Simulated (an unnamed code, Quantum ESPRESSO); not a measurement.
## Mode couplings of AlRh in the L11 ordering in a second program

Wanted: phonons, linewidths and couplings of AlRh in the L11 ordering from a second program. The first relaxation steps of the session are not shown, so no cell shown is the starting entry, unless a step says so.

Calculated with the unnamed code and Quantum ESPRESSO 7.5; DFT PBEsol, scalar-relativistic, plane waves, PAW, in the first sound run; inputs show where later runs differ.

The structure was built from a prototype and need not be the compound's stable phase.

## 1. The cell after earlier relaxation steps

It takes space group R-3m (No. 166, trigonal). The conventional cell has a = 2.839 Å, b = 2.839 Å, c = 11.853 Å, α = 90.00°, β = 90.00°, γ = 120.00°. Nearest to Al lie 6 Rh at 2.57 Å and 6 Al at 2.84 Å. Nearest to Rh lie 6 Al at 2.57 Å and 6 Rh at 2.84 Å. Farther neighbours are not listed.

## 2. Relaxing tightly for phonons

Residual forces and stress shift phonon frequencies, so the cell is relaxed again, with tight thresholds and the mesh and smearing of this input. Earlier relaxation steps are not shown.

The input, input.yaml:

```yaml
crystal:
  lattice:
    - [3.6196383979, 1.6118425199, 1.6118425199]
    - [1.6118425199, 3.6196383979, 1.6118425199]
    - [1.6118425199, 1.6118425199, 3.6196383979]
  atoms:
    - { symbol: Al, position: [0.0, 0.0, 0.0] }
    - { symbol: Rh, position: [0.5, 0.5, 0.5] }
kpoints:
  mp_grid: { grid: [12, 12, 12] }
hamiltonian:
  xc: pbesol
scf:
  occupations: { method: methfessel_paxton, width: 0.2 }
output:
  forces: true
  stress: true
  eigenvalues: true
relax:
  adjacent_minimum: "off"
  f_tol: 0.001
  max_steps: 60
  cell: { stress_tol: 0.01 }
```

The run is started by

```console
$ dft run input.yaml --threads 4 --pin off --max-ram 8192MiB --backend cpu --events-out ev --progress --plain --runs-dir out
```

Numbers of over 12 decimals in the logs are rounded to 6 here.

Output:

```text
[the first part of the log is left out]
  E_xc         = -261.728451
  E_vxc        = -309.357730  (∫ρ·V_xc dr)
  E_paw        = -3979.562274  (= ΣΔE_a)
  E_vpaw       = -276.813890  (= ΣTr[D̂ρ^β])
  E_aug_tail   = 0.000848  (compensation charges beyond the density's cutoff)
  E_ewald      = -2139.903037
  E_core_change = 0.295339  (= ΣΔE_core)
  E_smearing   = -0.003147  (= −TS)
  E_closure    = 0.000000  (closes the sum)
  Σ components = -6864.690799   (vs F -6864.690799, Δ=0.00e0)
--- Forces (eV/Å), atoms counted from 1 ---
  atom   1  Al    -0.00000000    -0.00000000    -0.00000000
  atom   2  Rh     0.00000000     0.00000000    -0.00000000
  max |Σ_I F_I| component: 5.39e-28 eV/Å
--- Stress (GPa, compression-positive) ---
        0.001538       0.001170       0.001170
        0.001170       0.001538       0.001170
        0.001170       0.001170       0.001538
  P = ⅓ Tr σ = 0.0015 GPa (0.015 kbar)
--- Band table (eV; the first three rows and the last of 189) ---
  k-point 0: bands = ["-62.6128", "-30.5430", "-30.3966", "-30.3966", "5.3896", "10.8995", "13.1529", "13.1529", "14.4769", "14.4769", "14.9047", "20.9002", "28.1520", "28.1520"]
  k-point 1: bands = ["-62.6103", "-30.5399", "-30.4193", "-30.4021", "5.5780", "11.0486", "13.0053", "13.3019", "13.6727", "14.4210", "15.8029", "20.9816", "26.5199", "27.5800"]
  k-point 2: bands = ["-62.6033", "-30.5317", "-30.4809", "-30.4171", "6.1294", "11.3983", "12.6296", "12.9386", "13.7237", "14.2770", "16.8271", "21.2350", "23.9617", "26.8383"]
  k-point 188: bands = ["-62.6127", "-30.5487", "-30.3969", "-30.3969", "7.2980", "8.9500", "12.6171", "13.1398", "13.1398", "14.6225", "14.6225", "24.8621", "27.8543", "27.8543"]
--- Relaxed structure (3 steps of the walk, 3 accepted, 1 SCFs on fresh bases) ---
  F+E_penalty+E_count = -6864.69079894 eV   max|allowed force component| = 2.690e-28 eV/Å   (the final SCF, on the basis selected at the relaxed cell)
  cell:  # Å, volume = 27.5839 Å³
    - [3.619607, 1.611957, 1.611957]
    - [1.611957, 3.619607, 1.611957]
    - [1.611957, 1.611957, 3.619607]
  atoms:
    - { symbol: Al, position: [0, 0, 0] }
    - { symbol: Rh, position: [0.500000, 0.500000, 0.500000] }
```

It took 4.6 s on 4 threads of Arm Neoverse V1, shared host; peak memory 0.38 GiB.

Little changed from the start: no atom moved by 0.005 Å and no cell edge by 0.1 %.

This step gave:

```yaml
pressure: 0.001538 GPa
volume_per_atom: 13.79 Å³
metallic_on_mesh: yes
gap_on_the_k_mesh: 0 eV
```

The largest force is now zero by symmetry and the largest stress component 0.0015 GPa.

## 3. Second program, ground state

ph.x needs a tightly converged ground state on the same k mesh; the cell is that of the step before.

This step: DFT PBEsol, scalar-relativistic, plane waves, GBRV ultrasoft pseudopotentials (Quantum ESPRESSO 7.5).

The input, pw.in:

```
&CONTROL
  calculation = 'scf'
  prefix      = 'x'
  outdir      = './tmp'
  pseudo_dir  = './pseudo'
  tprnfor     = .true.
  tstress     = .true.
/
&SYSTEM
  ibrav       = 0
  nat         = 2
  ntyp        = 2
  ecutwfc     = 45.0
  ecutrho     = 360.0
  occupations = 'smearing'
  smearing    = 'mv'
  degauss     = 0.01469973
  nbnd        = 18
/
&ELECTRONS
  conv_thr    = 1.0d-11
  mixing_beta = 0.5
/
ATOMIC_SPECIES
 Al     26.9815  Al.upf
 Rh    102.9055  Rh.upf
CELL_PARAMETERS angstrom
     3.619607364    1.611956681    1.611956681
     1.611956681    3.619607364    1.611956681
     1.611956681    1.611956681    3.619607364
ATOMIC_POSITIONS crystal
 Al     0.000000000   0.000000000   0.000000000
 Rh     0.500000000   0.500000000   0.500000000
K_POINTS automatic
 8 8 8 0 0 0
```

The run is started by

```console
$ OMP_NUM_THREADS=1 mpirun -n 4 pw.x -nk 4 -in pw.in > pw.x.log
```

Output:

```text
Program PWSCF v.7.5

     This program is part of the open-source Quantum ESPRESSO suite
     for quantum simulation of materials; please cite
         "P. Giannozzi et al., J. Phys.:Condens. Matter 21 395502 (2009);
         "P. Giannozzi et al., J. Phys.:Condens. Matter 29 465901 (2017);
         "P. Giannozzi et al., J. Chem. Phys. 152 154105 (2020);
     in publications or presentations arising from this work. More details at

     Message from routine setup:
     using ibrav=0 with symmetry is DISCOURAGED, use correct ibrav instead

     G-vector sticks info
     --------------------
     sticks:   dense  smooth     PW     G-vecs:    dense   smooth      PW
     Sum        1183     591    201                21525     7609    1555

     Using Slab Decomposition

     bravais-lattice index     =            0
     lattice parameter (alat)  =       8.0836  a.u.
     unit-cell volume          =     186.1455 (a.u.)^3
     number of atoms/cell      =            2
     number of atomic types    =            2
     number of electrons       =        18.00
     number of Kohn-Sham states=           18
     kinetic-energy cutoff     =      45.0000  Ry
     charge density cutoff     =     360.0000  Ry
     scf convergence threshold =      1.0E-11
     mixing beta               =       0.5000
     number of iterations used =            8  plain     mixing
     Exchange-correlation= SLA  PW   PSX  PSC
                           (   1   4  10   8   0   0   0)

     celldm(1)=   8.083604  celldm(2)=   0.000000  celldm(3)=   0.000000
     celldm(4)=   0.000000  celldm(5)=   0.000000  celldm(6)=   0.000000

     crystal axes: (cart. coord. in units of alat)
               a(1) = (   0.846165   0.376832   0.376832 )
               a(2) = (   0.376832   0.846165   0.376832 )
               a(3) = (   0.376832   0.376832   0.846165 )

     reciprocal axes: (cart. coord. in units 2 pi/alat)
               b(1) = (  1.628808 -0.501871 -0.501871 )
               b(2) = ( -0.501871  1.628808 -0.501871 )
               b(3) = ( -0.501871 -0.501871  1.628808 )

     PseudoPot. # 1 for Al read from file:
     ./pseudo/Al.upf
     Pseudo is Ultrasoft + core correction, Zval =  3.0
     Using radial grid of  893 points,  3 beta functions with:
                l(1) =   0
                l(2) =   1
                l(3) =   2
     Q(r) pseudized with  8 coefficients,  rinner =    0.900   0.900   0.900
                                                       0.900   0.900

     PseudoPot. # 2 for Rh read from file:
     ./pseudo/Rh.upf
     Pseudo is Ultrasoft + core correction, Zval = 15.0
     Using radial grid of  969 points,  7 beta functions with:
                l(1) =   0
                l(2) =   0
                l(3) =   1
                l(4) =   1
                l(5) =   2
                l(6) =   2
                l(7) =   2
     Q(r) pseudized with  8 coefficients,  rinner =    1.200   1.200   1.200
                                                       1.200   1.200

     atomic species   valence    mass     pseudopotential
     Al                3.00    26.98150     Al( 1.00)
     Rh               15.00   102.90550     Rh( 1.00)

     12 Sym. Ops., with inversion, found

   Cartesian axes

     site n.     atom                  positions (alat units)
         1        Al     tau(   1) = (   0.0000000   0.0000000   0.0000000  )
         2        Rh     tau(   2) = (   0.7999143   0.7999143   0.7999143  )

     number of k points=    65  Marzari-Vanderbilt smearing, width (Ry)=  0.0147
                       cart. coord. in units 2pi/alat
        k(    1) = (   0.0000000   0.0000000   0.0000000), wk =   0.0039062
        k(    2) = (  -0.0627338  -0.0627338   0.2036010), wk =   0.0234375
        k(    3) = (  -0.1254677  -0.1254677   0.4072021), wk =   0.0234375
        k(    4) = (  -0.1882015  -0.1882015   0.6108031), wk =   0.0234375
        k(    5) = (   0.2509353   0.2509353  -0.8144041), wk =   0.0117188
        k(    6) = (  -0.1254677   0.1408672   0.1408672), wk =   0.0234375
        k(    7) = (  -0.1882015   0.0781334   0.3444682), wk =   0.0468750
        k(    8) = (  -0.2509353   0.0153995   0.5480693), wk =   0.0468750
        k(    9) = (   0.1882015   0.4545364  -0.8771380), wk =   0.0468750
        k(   10) = (   0.1254677   0.3918025  -0.6735369), wk =   0.0468750
        k(   11) = (   0.0627338   0.3290687  -0.4699359), wk =   0.0468750
        k(   12) = (   0.0000000   0.2663349  -0.2663349), wk =   0.0234375
        k(   13) = (  -0.2509353   0.2817344   0.2817344), wk =   0.0234375
        k(   14) = (  -0.3136691   0.2190006   0.4853354), wk =   0.0468750
        k(   15) = (   0.1254677   0.6581374  -0.9398718), wk =   0.0468750
        k(   16) = (   0.0627338   0.5954036  -0.7362708), wk =   0.0468750
[...]
k(   58) = (   0.7836050  -0.8144041  -0.2817344), wk =   0.0234375
        k(   59) = (   0.7836050  -0.5480693  -0.5480693), wk =   0.0234375
        k(   60) = (   0.2344001   0.2344001   0.2344001), wk =   0.0078125
        k(   61) = (   0.6735369   0.6735369  -1.1908071), wk =   0.0234375
        k(   62) = (   0.6108031   0.6108031  -0.9872061), wk =   0.0234375
        k(   63) = (   1.1126737  -0.7516703  -0.7516703), wk =   0.0234375
        k(   64) = (   1.0499399  -0.8144041  -0.5480693), wk =   0.0234375
        k(   65) = (  -0.3125335  -0.3125335  -0.3125335), wk =   0.0039062

     Dense  grid:    21525 G-vectors     FFT dimensions: (  50,  50,  50)

     Smooth grid:     7609 G-vectors     FFT dimensions: (  36,  36,  36)

     Initial potential from superposition of free atoms

     starting charge      17.4976, renormalised to      18.0000

     negative rho (up, down):  5.411E-02 0.000E+00
     Starting wfcs are   16 randomized atomic wfcs +    2 random wfcs

     Self-consistent Calculation

     iteration #  1     ecut=    45.00 Ry     beta= 0.50
     Davidson diagonalization with overlap
     ethr =  1.00E-02,  avg # of iterations =  5.6

     negative rho (up, down):  5.742E-02 0.000E+00

     total energy              =    -177.34506722 Ry
     estimated scf accuracy    <       1.22686379 Ry

     iteration #  2     ecut=    45.00 Ry     beta= 0.50
     Davidson diagonalization with overlap
     ethr =  6.82E-03,  avg # of iterations =  2.0

     negative rho (up, down):  5.580E-02 0.000E+00

     total energy              =    -177.64528349 Ry
     estimated scf accuracy    <       2.21175297 Ry

     iteration #  3     ecut=    45.00 Ry     beta= 0.50
[...]
33.0970  34.2104

          k =-0.1882-0.1882 0.6108 (   952 PWs)   bands (ev):

   -31.1852 -31.0340 -30.9702   8.1264  10.3707  11.3527  12.7028  13.2735
    14.9910  17.3525  18.9099  22.4784  24.6203  25.3275  25.5743  27.7928
    31.8961  34.0189

          k = 0.2509 0.2509-0.8144 (   958 PWs)   bands (ev):

   -31.2331 -31.0272 -30.9820   9.2465  10.1379  11.6906  11.8070  13.1647
    15.5161  17.3538  18.7640  22.7288  23.2380  25.3086  26.3650  26.7786
    29.5834  34.3400

          k =-0.1255 0.1409 0.1409 (   957 PWs)   bands (ev):

   -31.0672 -30.9504 -30.9129   5.2882  10.6825  12.3238  12.7423  13.0003
    13.9013  15.5445  20.9033  25.0557  26.1588  27.6918  29.7467  30.9568
    33.1091  33.9349

          k =-0.1882 0.0781 0.3445 (   947 PWs)   bands (ev):

   -31.0558 -31.0287 -30.9388   6.1398  11.0890  11.7660  12.2022  13.5457
    13.7505  16.2625  21.7021  22.7496  23.6844  28.1017  29.5987  29.8086
    31.0715  34.8761

          k =-0.2509 0.0154 0.5481 (   948 PWs)   bands (ev):

   -31.1340 -31.0393 -30.9794   7.6208  10.7922  11.7396  12.1739  13.0896
    14.7426  17.0580  19.2742  22.3939  23.7547  26.2254  26.9360  29.1741
    32.7513  33.9945

          k = 0.1882 0.4545-0.8771 (   953 PWs)   bands (ev):

[...]
29.9988  36.2238

          k = 0.1255 0.3918-0.6735 (   951 PWs)   bands (ev):

[...]
31.4929  36.0200

          k = 0.0627 0.3291-0.4699 (   951 PWs)   bands (ev):

[...]
33.3394  35.2901

          k = 0.0000 0.2663-0.2663 (   953 PWs)   bands (ev):

[...]
31.2070  34.6444

          k =-0.2509 0.2817 0.2817 (   954 PWs)   bands (ev):

[...]
33.3436  34.6540

          k =-0.3137 0.2190 0.4853 (   950 PWs)   bands (ev):

[...]
33.0434  34.6449

          k = 0.1255 0.6581-0.9399 (   948 PWs)   bands (ev):

[...]
k = 0.0627 0.5954-0.7363 (   941 PWs)   bands (ev):

[...]
k = 0.0000 0.5327-0.5327 (   944 PWs)   bands (ev):

[...]
k =-0.3764 0.4226 0.4226 (   953 PWs)   bands (ev):

[...]
k = 0.0627 0.8617-1.0026 (   951 PWs)   bands (ev):

[...]
k = 0.0000 0.7990-0.7990 (   946 PWs)   bands (ev):

[...]
k = 0.5019-0.5635-0.5635 (   948 PWs)   bands (ev):

[...]
k = 0.0781 0.0781 0.0781 (   952 PWs)   bands (ev):

[...]
k = 0.0154 0.0154 0.2817 (   949 PWs)   bands (ev):

[...]
k =-0.0473-0.0473 0.4853 (   949 PWs)   bands (ev):

[...]
k = 0.3918 0.3918-0.9399 (   943 PWs)   bands (ev):

[...]
k = 0.3291 0.3291-0.7363 (   952 PWs)   bands (ev):

[...]
k = 0.2663 0.2663-0.5327 (   958 PWs)   bands (ev):

[...]
k = 0.2036 0.2036-0.3291 (   955 PWs)   bands (ev):

[...]
k =-0.0473 0.2190 0.2190 (   951 PWs)   bands (ev):

[...]
k =-0.1101 0.1563 0.4226 (   950 PWs)   bands (ev):

[...]
k = 0.3291 0.5954-1.0026 (   946 PWs)   bands (ev):

[...]
k = 0.2663 0.5327-0.7990 (   948 PWs)   bands (ev):

[...]
k =-0.1728 0.3599 0.3599 (   951 PWs)   bands (ev):

[...]
k = 0.7055-0.6262-0.6262 (   953 PWs)   bands (ev):

[...]
k = 0.6427-0.6889-0.4226 (   950 PWs)   bands (ev):

[...]
k = 0.5800-0.7517-0.2190 (   947 PWs)   bands (ev):

[...]
k = 0.5173-0.8144-0.0154 (   938 PWs)   bands (ev):

[...]
k = 0.5800-0.4853-0.4853 (   951 PWs)   bands (ev):

[...]
k = 0.5173-0.5481-0.2817 (   950 PWs)   bands (ev):

[...]
k = 0.4545-0.3445-0.3445 (   955 PWs)   bands (ev):

[...]
k = 0.1563 0.1563 0.1563 (   943 PWs)   bands (ev):

[...]
k = 0.0935 0.0935 0.3599 (   950 PWs)   bands (ev):

[...]
k = 0.5327 0.5327-1.0653 (   951 PWs)   bands (ev):

[...]
k = 0.4699 0.4699-0.8617 (   950 PWs)   bands (ev):

[...]
k = 0.4072 0.4072-0.6581 (   958 PWs)   bands (ev):

[...]
k = 0.0308 0.2971 0.2971 (   951 PWs)   bands (ev):

[...]
k = 0.4699 0.7363-1.1281 (   944 PWs)   bands (ev):

[...]
k = 0.4072 0.6735-0.9245 (   944 PWs)   bands (ev):

[...]
k = 0.3445 0.6108-0.7209 (   949 PWs)   bands (ev):

[...]
k = 0.9091-0.6889-0.6889 (   950 PWs)   bands (ev):

[...]
k = 0.8463-0.7517-0.4853 (   945 PWs)   bands (ev):

[...]
k = 0.7836-0.8144-0.2817 (   946 PWs)   bands (ev):

[...]
31.7398  33.2515

          k = 0.7836-0.5481-0.5481 (   942 PWs)   bands (ev):

[...]
32.0132  33.6486

          k = 0.2344 0.2344 0.2344 (   946 PWs)   bands (ev):

[...]
32.2286  32.8358

          k = 0.6735 0.6735-1.1908 (   948 PWs)   bands (ev):

[...]
31.1271  32.0343

          k = 0.6108 0.6108-0.9872 (   952 PWs)   bands (ev):

   -31.0685 -31.0541 -30.9418   7.6371  10.0123  12.0774  12.3609  13.6131
    13.7408  13.9978  20.5432  24.5741  25.1264  28.0935  29.8334  30.9140
    31.5701  32.9141

          k = 1.1127-0.7517-0.7517 (   937 PWs)   bands (ev):

   -31.0719 -30.9504 -30.9130   6.9032   8.9762  12.1938  12.3989  12.9789
    13.9196  14.0297  24.1580  25.3681  25.8575  28.8725  30.0060  31.0624
    31.6970  32.1095

          k = 1.0499-0.8144-0.5481 (   948 PWs)   bands (ev):

   -31.0595 -31.0287 -30.9389   7.4439   9.7760  11.9261  12.3662  13.5479
    13.7574  13.8841  22.1389  23.0634  26.8239  28.1561  30.3618  31.0832
    31.5581  31.9714

          k =-0.3125-0.3125-0.3125 (   922 PWs)   bands (ev):

   -31.0793 -30.9011 -30.9011   6.7182   8.4174  12.0948  12.6557  12.6557
    14.1211  14.1211  24.5027  27.4498  27.4498  29.1716  29.1716  30.5553
    30.7798  32.3315

     the Fermi energy is    15.0973 ev

!    total energy              =    -177.92645893 Ry
     estimated scf accuracy    <          8.1E-12 Ry
     smearing contrib. (-TS)   =      -0.00033507 Ry
     internal energy E=F+TS    =    -177.92612386 Ry

     The total energy is F=E-TS. E is the sum of the following terms:
     one-electron contribution =     -62.59127091 Ry
     hartree contribution      =      43.98948638 Ry
     xc contribution           =     -34.19989748 Ry
     ewald contribution        =    -125.12444186 Ry

     convergence has been achieved in  11 iterations

     negative rho (up, down):  5.569E-02 0.000E+00

     Forces acting on atoms (cartesian axes, Ry/au):

     atom    1 type  1   force =    -0.00000000    0.00000000    0.00000000
     atom    2 type  2   force =     0.00000000   -0.00000000   -0.00000000

     Total force =     0.000000     Total SCF correction =     0.000000

     Computing stress (Cartesian axis) and pressure

     negative rho (up, down):  5.569E-02 0.000E+00
          total   stress  (Ry/bohr**3)                   (kbar)     P=        3.22
   0.00002190  -0.00005837  -0.00005837            3.22       -8.59       -8.59
  -0.00005837   0.00002190  -0.00005837           -8.59        3.22       -8.59
  -0.00005837  -0.00005837   0.00002190           -8.59       -8.59        3.22

     Writing all to output data dir ./tmp/x.save/ :
     XML data file, charge density, pseudopotentials, collected wavefunctions

   JOB DONE.
```

Numbers from this step:

```yaml
pressure: 0.322 GPa
```

With these potentials, mesh and smearing the cell is at 0.32 GPa.

(Part 1 of 6 ends here.)

[Logs are printed without paths, hosts, clocks, repeated set-up lines and the standing remarks that a program may print on its own settings, such as how far it seeks lower states.]

[Hosts, paths, dates, database ids (printed as entryN), source tags and the programs' standing remarks are cut or masked in the printed files.]
